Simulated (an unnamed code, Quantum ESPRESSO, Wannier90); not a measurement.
# straight Re chain, spacing 2.43 Å: Wannier functions and conductance, part 3 of 6

How many channels does the wire offer, and does a small Wannier basis get them right? The wire: straight Re chain, spacing 2.43 Å.

Quantum ESPRESSO 7.5 and Wannier90 3.1.0; plane-wave DFT, PBEsol, GBRV ultrasoft pseudopotentials; cross-check by the unnamed code with PAW datasets.

So far. Step 2 (Self-consistent run): The run needed 10 iterations to bring the estimated error under 1e-07 Ry. Step 6 (Localisation, bands and conductance, with dis_win_max − …): The outer window must hold at least num_wann states at every k: widen it, with enough bands computed to fill it.

## 7. Neighbour list from wannier90 -pp

Level of this step: maximally localised Wannier functions and ballistic conductance; plane-wave DFT, PBEsol, GBRV ultrasoft pseudopotentials (Wannier90).

The cure tried: a wider outer window, at both ends where needed.

The .win file sets projections and windows: states in the frozen window are kept exactly, the outer window gives room to disentangle.

File wan.win:

```
num_wann = 9
num_bands = 36
num_iter = 200
num_print_cycles = 20
conv_tol = 1e-8
conv_window = 5
guiding_centres = true
dis_num_iter = 1500
dis_conv_tol = 1e-8
dis_win_min = -13.3401
dis_win_max = 17.6599
dis_froz_max = -0.8401
search_shells = 120
fermi_energy = -2.3401

transport = true
transport_mode = bulk
one_dim_axis = z
dist_cutoff = 16.91
dist_cutoff_mode = one_dim
tran_win_min = -4.0
tran_win_max = 2.0
tran_energy_step = 0.02

bands_plot = true
bands_num_points = 96
begin kpoint_path
G 0.0 0.0 0.0 Z 0.0 0.0 0.5
end kpoint_path

begin projections
Re:s;p;d
end projections

begin unit_cell_cart
ang
  8.0000000000 0.0000000000 0.0000000000
  0.0000000000 8.0000000000 0.0000000000
  0.0000000000 0.0000000000 2.4300000000
end unit_cell_cart

begin atoms_frac
  Re 0.0000000000 0.0000000000 0.0000000000
end atoms_frac

mp_grid = 1 1 14
begin kpoints
  0.0 0.0 0.0000000000
  0.0 0.0 0.0714285714
  0.0 0.0 0.1428571429
  0.0 0.0 0.2142857143
  0.0 0.0 0.2857142857
  0.0 0.0 0.3571428571
  0.0 0.0 0.4285714286
  0.0 0.0 0.5000000000
  0.0 0.0 0.5714285714
  0.0 0.0 0.6428571429
  0.0 0.0 0.7142857143
  0.0 0.0 0.7857142857
  0.0 0.0 0.8571428571
  0.0 0.0 0.9285714286
end kpoints
```

The run is started by

```console
OMP_NUM_THREADS=1 wannier90.x -pp wan > wan.pp.log
```

The log of the run:

```text
[banner, memory and clock lines left out]
+---------------------------------------------------+
             |                                                   |
             |                   WANNIER90                       |
             |                                                   |
             +---------------------------------------------------+
             |                                                   |
             |        Welcome to the Maximally-Localized         |
             |        Generalized Wannier Functions code         |
             |                             |
             |                                                   |
             |                                                   |
             |  Wannier90 Developer Group:                       |
             |    Giovanni Pizzi    (EPFL)                       |
             |    Valerio Vitale    (Cambridge)                  |
             |    David Vanderbilt  (Rutgers University)         |
             |    Nicola Marzari    (EPFL)                       |
             |    Ivo Souza         (Universidad del Pais Vasco) |
             |    Arash A. Mostofi  (Imperial College London)    |
             |    Jonathan R. Yates (University of Oxford)       |
             |                                                   |
             |  For the full list of Wannier90 3.x authors,      |
             |  please check the code documentation and the      |
             |  README on the GitHub page of the code            |
             |                                                   |
             |                                                   |
             |                                                   |
             |  [ref] "Wannier90 as a community code:            |
             |        new features and applications",            |
             |        165902 (2020).                             |
             |            |
             |                                                   |
             |  in any publications arising from the use of      |
             |                                                   |
             |  [ref] "Maximally Localized Generalised Wannier   |
             |         Functions for Composite Energy Bands"     |
             |         N. Marzari and D. Vanderbilt              |
             |         Phys. Rev. B 56 12847 (1997)              |
             |                                                   |
             |  [ref] "Maximally Localized Wannier Functions     |
             |         for Entangled Energy Bands"               |
             |         I. Souza, N. Marzari and D. Vanderbilt    |
             |         Phys. Rev. B 65 035109 (2001)             |
             |                                                   |
             |                                                   |
             | Copyright (c) 1996-2020                           |
             |        The Wannier90 Developer Group and          |
             |        individual contributors                    |
             |                                                   |
             |      Release: 3.1.0        5th March    2020      |
             |                                                   |
             | This program is free software; you can            |
             | redistribute it and/or modify it under the terms  |
             | of the GNU General Public License as published by |
             | the Free Software Foundation; either version 2 of |
             | the License, or (at your option) any later version|
             |                                                   |
             | This program is distributed in the hope that it   |
             | will be useful, but WITHOUT ANY WARRANTY; without |
             | even the implied warranty of MERCHANTABILITY or   |
             | FITNESS FOR A PARTICULAR PURPOSE. See the GNU     |
             | General Public License for more details.          |
             |                                                   |
             | You should have received a copy of the GNU General|
             | Public License along with this program; if not,   |
             | write to the Free Software Foundation, Inc.,      |
             | 675 Mass Ave, Cambridge, MA 02139, USA.           |
             |                                                   |
             +---------------------------------------------------+
             +---------------------------------------------------+

 ******************************************************************************
 * -> Using CODATA 2006 constant values                                       *
 *    (                      *
 * -> Using Bohr value from CODATA                                            *
 ******************************************************************************

 Running in serial (with parallel executable)

                                    ------
                                    SYSTEM
                                    ------

                              Lattice Vectors (Ang)
                    a_1     8.000000   0.000000   0.000000
                    a_2     0.000000   8.000000   0.000000
                    a_3     0.000000   0.000000   2.430000

                   Unit Cell Volume:     155.52000  (Ang^3)

                        Reciprocal-Space Vectors (Ang^-1)
                    b_1     0.785398   0.000000   0.000000
                    b_2     0.000000   0.785398   0.000000
                    b_3     0.000000   0.000000   2.585673

 *----------------------------------------------------------------------------*
 |   Site       Fractional Coordinate          Cartesian Coordinate (Ang)     |
 +----------------------------------------------------------------------------+
 | Re   1   0.00000   0.00000   0.00000   |    0.00000   0.00000   0.00000    |
 *----------------------------------------------------------------------------*
                                ------------
                                K-POINT GRID
                                ------------

             Grid size =  1 x  1 x 14      Total points =   14

 *---------------------------------- MAIN ------------------------------------*
 |  Number of Wannier Functions               :                 9             |
 |  Number of Objective Wannier Functions     :                 9             |
 |  Number of input Bloch states              :                36             |
 |  Output verbosity (1=low, 5=high)          :                 1             |
[...]
|  Write on-site energies <0n|H|0n> to file  :                 F             |
 |  Use guiding centre to control phases      :                 T             |
 |  Use phases for initial projections        :                 F             |
 |  Iterations before starting guiding centres:                 0             |
 |  Iterations between using guiding centres  :                 1             |
 *----------------------------------------------------------------------------*
 *------------------------------- DISENTANGLE --------------------------------*
 |  Using band disentanglement                :                 T             |
 |  Total number of iterations                :              1500             |
 |  Mixing ratio                              :             0.500             |
 |  Convergence tolerence                     :         1.000E-08             |
 |  Convergence window                        :                 3             |
 *----------------------------------------------------------------------------*
 *-------------------------------- PLOTTING ----------------------------------*
 |  Plotting interpolated bandstructure       :                 T             |
 |   Number of K-path sections                :                 1             |
 |   Divisions along first K-path section     :                96             |
 |   Output format                            :           gnuplot             |
 |   Output mode                              :               s-k             |
 *----------------------------------------------------------------------------*
 |   K-space path sections:                                                   |
 |    From: G       0.000  0.000  0.000     To: Z       0.000  0.000  0.500   |
 *----------------------------------------------------------------------------*
 *------------------------------- TRANSPORT ----------------------------------*
 |  Transport mode                            :              bulk             |
 |   Hamiltonian from external files          :                 F             |
 |   System extended in                       :                 z             |
 |   Centre of the unit cell to which WF are translated (fract. coords):      |
 |                                       0.000000,    0.000000,    0.000000   |
 |  Fermi energy (eV)                         :            -2.340             |
 *----------------------------------------------------------------------------*

 *---------------------------------- K-MESH ----------------------------------*
 +----------------------------------------------------------------------------+
 |                    Distance to Nearest-Neighbour Shells                    |
 |                    ------------------------------------                    |
 |          Shell             Distance (Ang^-1)          Multiplicity         |
 |          -----             -----------------          ------------         |
 |             1                   0.184691                      2            |
 |             2                   0.369382                      2            |
 |             3                   0.554073                      2            |
 |             4                   0.738764                      2            |
 |             5                   0.785398                      4            |
 |             6                   0.806822                      8            |
 |             7                   0.867925                      8            |
 |             8                   0.923455                      2            |
 |             9                   0.961170                      8            |
 |            10                   1.078250                      8            |
 |            11                   1.108146                      2            |
 |            12                   1.110721                      4            |
 |            13                   1.125971                      8            |
 |            14                   1.170531                      8            |
 |            15                   1.212278                      8            |
 |            16                   1.241248                      8            |
[...]
|           113                   2.988557                     16            |
 |           114                   2.993781                      8            |
 |           115                   3.010349                      8            |
 |           116                   3.025410                      8            |
 |           117                   3.040895                     16            |
 |           118                   3.057646                      8            |
 |           119                   3.095089                     16            |
 |           120                   3.111117                      8            |
 +----------------------------------------------------------------------------+
 | The b-vectors are chosen automatically                                     |
 | The following shells are used:   1,  5                                     |
 +----------------------------------------------------------------------------+
 |                        Shell   # Nearest-Neighbours                        |
 |                        -----   --------------------                        |
 |                          1               2                                 |
 |                          5               4                                 |
 +----------------------------------------------------------------------------+
 | Completeness relation is fully satisfied [Eq. (B1), PRB 56, 12847 (1997)]  |
 +----------------------------------------------------------------------------+
 |                  b_k Vectors (Ang^-1) and Weights (Ang^2)                  |
 |                  ----------------------------------------                  |
 |            No.         b_k(x)      b_k(y)      b_k(z)        w_b           |
 |            ---        --------------------------------     --------        |
 |             1         0.000000    0.000000    0.184691    14.658141        |
 |             2         0.000000    0.000000   -0.184691    14.658141        |
 |             3         0.785398    0.000000    0.000000     0.810569        |
 |             4         0.000000    0.785398    0.000000     0.810569        |
 |             5         0.000000   -0.785398    0.000000     0.810569        |
 |             6        -0.785398    0.000000    0.000000     0.810569        |
 +----------------------------------------------------------------------------+
 |                           b_k Directions (Ang^-1)                          |
 |                           -----------------------                          |
 |            No.           x           y           z                         |
 |            ---        --------------------------------                     |
 |             1         0.000000    0.000000    0.184691                     |
 |             2         0.785398    0.000000    0.000000                     |
 |             3         0.000000    0.785398    0.000000                     |
 +----------------------------------------------------------------------------+

 *============================================================================*

 Starting a new Wannier90 calculation ...

 Exiting... wan.nnkp written.
```

## 8. Overlaps and projections

pw2wannier90.x computes the overlaps between neighbouring k-points and the projections.

File wan.p2w.in:

```
&inputpp
  prefix = 'nscf'
  outdir = './out'
  seedname = 'wan'
  write_mmn = .true.
  write_amn = .true.
  write_unk = .false.
/
```

The run is started by

```console
OMP_NUM_THREADS=1 mpirun -n 4 pw2wannier90.x -in wan.p2w.in > wan.p2w.out
```

The log of the run:

```text
[banner, memory and clock lines left out]
Program PW2WANNIER v.7.5 starts
[citation notice left out]

[...]
Reading nscf_save data

     ./out/nscf.save/

[...]
negative rho (up, down):  1.339E-01 0.000E+00
     Reading collected, re-writing distributed wavefunctions

      Spin CASE ( default = unpolarized )

  Wannier mode is: standalone

  -----------------
  *** Reading nnkp
  -----------------

  Checking info from wannier.nnkp file

  - Real lattice is ok
  - Reciprocal lattice is ok
  - K-points are ok
  - Number of wannier functions is ok (  9)
  - All guiding functions are given

  Projections:
    0.000000    0.000000    0.000000  0  1  1    1.000000
    0.000000    0.000000    0.000000  1  1  1    1.000000
    0.000000    0.000000    0.000000  1  2  1    1.000000
    0.000000    0.000000    0.000000  1  3  1    1.000000
    0.000000    0.000000    0.000000  2  1  1    1.000000
    0.000000    0.000000    0.000000  2  2  1    1.000000
    0.000000    0.000000    0.000000  2  3  1    1.000000
    0.000000    0.000000    0.000000  2  4  1    1.000000
    0.000000    0.000000    0.000000  2  5  1    1.000000

  Reading data about k-point neighbours

  All neighbours are found

  Opening pp-files

  *** Compute  A projections

  Number of local k points =       14
       1       2       3       4       5       6       7       8       9      10
      11      12      13      14
  AMN calculated

  ---------------
  *** Compute  M
  ---------------

  Number of local k points =       14
       1       2       3       4       5       6       7       8       9      10
      11      12      13      14
  MMN calculated

  *** Orbital terms are not computed

  *** SHC terms are not computed

  ----------------
  *** Write bands
  ----------------

  *** Plot info is not printed

  *** Parity info is not printed

  ------------
  *** Stop pp
  ------------

     Internal routines:
```

(Part 3 of 6 ends here.)

[Logs are printed without paths, hosts, clocks, repeated set-up lines and the standing remarks that a program may print on its own settings, such as how far it seeks lower states.]

[Hosts, paths, dates, database ids (printed as entryN), source tags and the programs' standing remarks are cut or masked in the printed files.]

[Maps of the electrostatic potential energy from the unnamed code leave out the sawtooth potential of an applied field or a dipole correction, so their vacuum need not be flat; planar profiles and work functions include it.]
